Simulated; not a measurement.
# What other settings do to the phonons of ScC3 (built on the sites of a database entry of AlC3), part 2 of 2

Wanted: the effect of changed and faulty phonon settings on ScC3 (built on the sites of a database entry of AlC3).

DFT LDA, scalar-relativistic, plane waves, norm-conserving pseudopotentials.

So far, highest frequency on the path or at a solved wavevector (cm⁻¹): step 3 (the dispersion) 526.

The structure was built from a prototype and need not be the compound's stable phase.

## Step 4: Test: Raman by displacements

The change under test: Raman by displacements. Against the base run the input also has a cap on SCF iterations.

input.yaml

```yaml
crystal:
  lattice:
    - [3.2537740111, 0.0, 0.0]
    - [0.0, 3.2537740111, 0.0]
    - [0.0, 0.0, 3.2537740111]
  atoms:
    - { symbol: Sc, position: [0.0, 0.0, 0.0] }
    - { symbol: C, position: [0.0, 0.5, 0.5] }
    - { symbol: C, position: [0.5, 0.0, 0.5] }
    - { symbol: C, position: [0.5, 0.5, 0.0] }
kpoints:
  mp_grid: { grid: [16, 16, 16] }
hamiltonian:
  xc: lda
  pseudopotentials: { kind: nc }
scf:
  occupations: { method: methfessel_paxton, width: 0.2 }
  max_iter: 60
output:
  eigenvalues: true
phonons:
  method: fd
  supercell: [1, 1, 1]
  raman: true
```

Launch:

```bash
$ dft run input.yaml --threads 8 --pin off --max-ram 14336MiB --backend cpu --events-out ev --progress --plain --runs-dir out
```

The log of the run:

```text
Error: invalid value for `phonons.raman`: set with method: fd — Raman tensors are formed of the response to a field inside a basis, which finite displacements do not solve; remove raman or use method: dfpt
```

Wall time 0.02 s (8 threads of Arm Neoverse V2, shared host); peak memory 0.031 GiB.

The program refused the input before any cycle.

The program's message: “Error: invalid value for `phonons.raman`: set with method: fd — Raman tensors are formed of the response to a field inside a basis, which finite displacements do not solve; remove raman or use method: …”

The fault put into the input: Raman tensors asked of finite displacements.

## Step 5: Test: listed wavevectors

The change under test: listed wavevectors. Wavevectors can be solved one by one, with no interpolation.

Edit input.yaml of step 4 so:

```diff
@@ -17,3 +17,2 @@
   occupations: { method: methfessel_paxton, width: 0.2 }
-  max_iter: 60
 output:
@@ -21,4 +20,3 @@
 phonons:
-  method: fd
-  supercell: [1, 1, 1]
-  raman: true
+  method: dfpt
+  qpoints: [[0.5, 0, 0], [0.5, 0.5, 0], [0.25, 0, 0]]
```

The log of the run:

```text
Engine: dft, aarch64-unknown-linux-gnu
Pseudopotentials: kind: nc
Pseudopotential: Sc, nc, valence charge 11, recommended cutoff 1061.244064 eV (normal), Sc.nc.paw (PseudoDojo's, or run here from an input of PseudoDojo's: the run reads no file of this project's for it)
Pseudopotential: C, nc, valence charge 4, recommended cutoff 1115.666836 eV (normal), C.nc.paw (PseudoDojo's, or run here from an input of PseudoDojo's: the run reads no file of this project's for it)
Functional definition: SPW92
  exchange = slater_x
  correlation = pw_c
Crystal: 4 atoms, lattice volume = 34.448 Å³
Basis set: ecut = 1115.666836 eV, 2945 PW (Γ), exchange–correlation on 72×72×72 points (8 copies of the dense FFT grid, shifted against one another)
Bands: 16, of which v1, the nominal top of the filled ones, is band 12 counted from 1 (11 counted from 0)
Symmetry: 48 space group operations
k-points: 165 of 4096
Non-local potential: Sc, projectors of the file, l = 0: 2, l = 1: 2, l = 2: 2
Non-local potential: C, projectors of the file, l = 0: 2, l = 1: 2
Initial density: superposition of atomic densities (chi_scale 0.1, normalization cell, long waves kept (reshape's long-wave potential 0.00 eV rms))
Initial wavefunctions: pseudopotential atomic-orbital guess
Functional: x = slater, c = lda
SCF iter   1: F=—  HF=-1801.711906 eV  |F-HF|=—  |Δ(HF+E_count)|=         —  Δρ=6.87e-2  dr2=2.15e0  ethr=3.10e-3  ⟨swp⟩=5.0  Hψ=12468  notcnv=0
preconditioner: auto → none  [metal: Δε(μ)=0.010 eV  Ē_g=14.752 eV  σ=0.200 eV  W_gap=0.04  n_scr=6 (ndim 8)  ℏωp=29.0 eV  f_vac=0.000  D(μ)=1.56/eV (n_scr^D=18)  sad-step TF]
SCF iter   2: F=—  HF=-1801.230533 eV  |F-HF|=—  |Δ(HF+E_count)|=   4.81e-1  S|Δr|=    0.00e0  Δρ=3.23e-2  dr2=4.52e-1  ethr=3.10e-3  ⟨swp⟩=2.4  Hψ=4791  notcnv=0  defer=35
SCF iter   3: F=—  HF=-1801.078847 eV  |F-HF|=—  |Δ(HF+E_count)|=   1.52e-1  S|Δr|=    0.00e0  Δρ=1.03e-2  dr2=4.84e-2  ethr=1.96e-3  ⟨swp⟩=2.0  Hψ=4486  notcnv=0  defer=35
SCF iter   4: F=—  HF=-1801.065470 eV  |F-HF|=—  |Δ(HF+E_count)|=   1.34e-2  S|Δr|=    0.00e0  Δρ=2.47e-3  dr2=5.78e-4  ethr=2.10e-4  ⟨swp⟩=2.1  Hψ=4795  notcnv=0  defer=33
SCF iter   5: F=—  HF=-1801.065464 eV  |F-HF|=—  |Δ(HF+E_count)|=   5.92e-6  S|Δr|=    0.00e0  Δρ=6.54e-4  dr2=1.35e-4  ethr=2.51e-6  ⟨swp⟩=2.0  Hψ=4398  notcnv=0  defer=33
SCF iter   6: F=—  HF=-1801.065423 eV  |F-HF|=—  |Δ(HF+E_count)|=   4.15e-5  S|Δr|=    0.00e0  Δρ=1.97e-4  dr2=1.29e-5  ethr=5.86e-7  ⟨swp⟩=2.2  Hψ=3521  notcnv=0  defer=33
SCF iter   7: F=—  HF=-1801.065419 eV  |F-HF|=—  |Δ(HF+E_count)|=   4.21e-6  S|Δr|=    0.00e0  Δρ=2.73e-5  dr2=2.69e-7  ethr=5.59e-8  ⟨swp⟩=2.8  Hψ=4679  notcnv=0  defer=34
SCF iter   8: F=—  HF=-1801.065420 eV  |F-HF|=—  |Δ(HF+E_count)|=   9.60e-7  S|Δr|=    0.00e0  Δρ=4.04e-6  dr2=6.97e-9  ethr=1.17e-9  ⟨swp⟩=2.1  Hψ=4494  notcnv=0  defer=34
SCF iter   9: F=-1801.065420 eV  HF=-1801.065420 eV  |F-HF|=5.91e-12  |Δ(HF+E_count)|=   1.84e-9  S|Δr|=    0.00e0  Δρ=2.85e-7  dr2=9.08e-12  ethr=1.00e-12  ⟨swp⟩=8.4  Hψ=18002  notcnv=0
the search or the solves at the SCF's close seem to have found levels that the self-consistency loop had missed (the run counts 6). By its estimate they hold under 1e-12 electrons; where the run keeps them, the occupations were computed again with them
SCF 1 converged in 9 iterations: F = -1801.065420 eV  dr2 = 9.08e-12
NSCF: frozen V_eff on 165 k-points
NSCF: frozen V_eff on 729 k-points
DFPT response loops at q = (0, 0, 0) (fractional): preconditioner auto → Kerker (q_TF=auto, 2.551 Å⁻¹) (partly filled bands, converged f_vac=0.000); β = 1.00, the filter's whole step (`scf.mixing.beta` (0.50) is not read by the response loops under this deck's `scf.mixing.preconditioner`; to damp them name `kerker` or `kerker_dos`, under which they read `scf.mixing.beta`, and type it under 1.00, their step now; both keys bind the ground state too); Broyden in place of MSR1
NSCF: frozen V_eff on 1458 k-points
DFPT response loops at q = (0.5, 0, 0) (fractional): mixed as the last ones told, above
NSCF: frozen V_eff on 1458 k-points
DFPT response loops at q = (0.5, 0.5, 0) (fractional): mixed as the last ones told, above
NSCF: frozen V_eff on 2592 k-points
DFPT response loops at q = (0.25, 0, 0) (fractional): mixed as the last ones told, above
```

The job ended after 4 min (8 threads; peak memory 5.5 GiB).

The run was cut off at the time limit after its SCF cycle had converged; no result of it is taken.

The program's message: “Warning: RAYON_NUM_THREADS=8”

## Step 6: What came out

```json
{"highest optical mode at the zone centre (no LO-TO term), base": "512 cm⁻¹", "lowest optical zone-centre mode, base": "-562 cm⁻¹"}
```

With Raman by displacements the run was refused at the start: Raman tensors asked of finite displacements. With listed wavevectors the run was stopped at its time limit after 241 s, which says nothing on the setting. The base run itself has imaginary modes: it ran to its end, but the structure is not a minimum. With no gap, or one that is small against the smearing, the frequencies hang on the k mesh and the smearing, most of all near Kohn anomalies. The phonon runs are without spin polarisation, although the cell has an odd electron count. A phonon run warned that its eigensolver left some bands unconverged in a pass. The starting cell was built on a prototype and not taken from a measurement, so the phase need not exist. These are harmonic frequencies at zero temperature: anharmonic shifts, linewidths and thermal expansion are left out.

[Logs are printed without paths, hosts, clocks, repeated set-up lines and the standing remarks that a program may print on its own settings, such as how far it seeks lower states.]

[Hosts, paths, dates, database ids (printed as entryN), source tags and the programs' standing remarks are cut or masked in the printed files.]
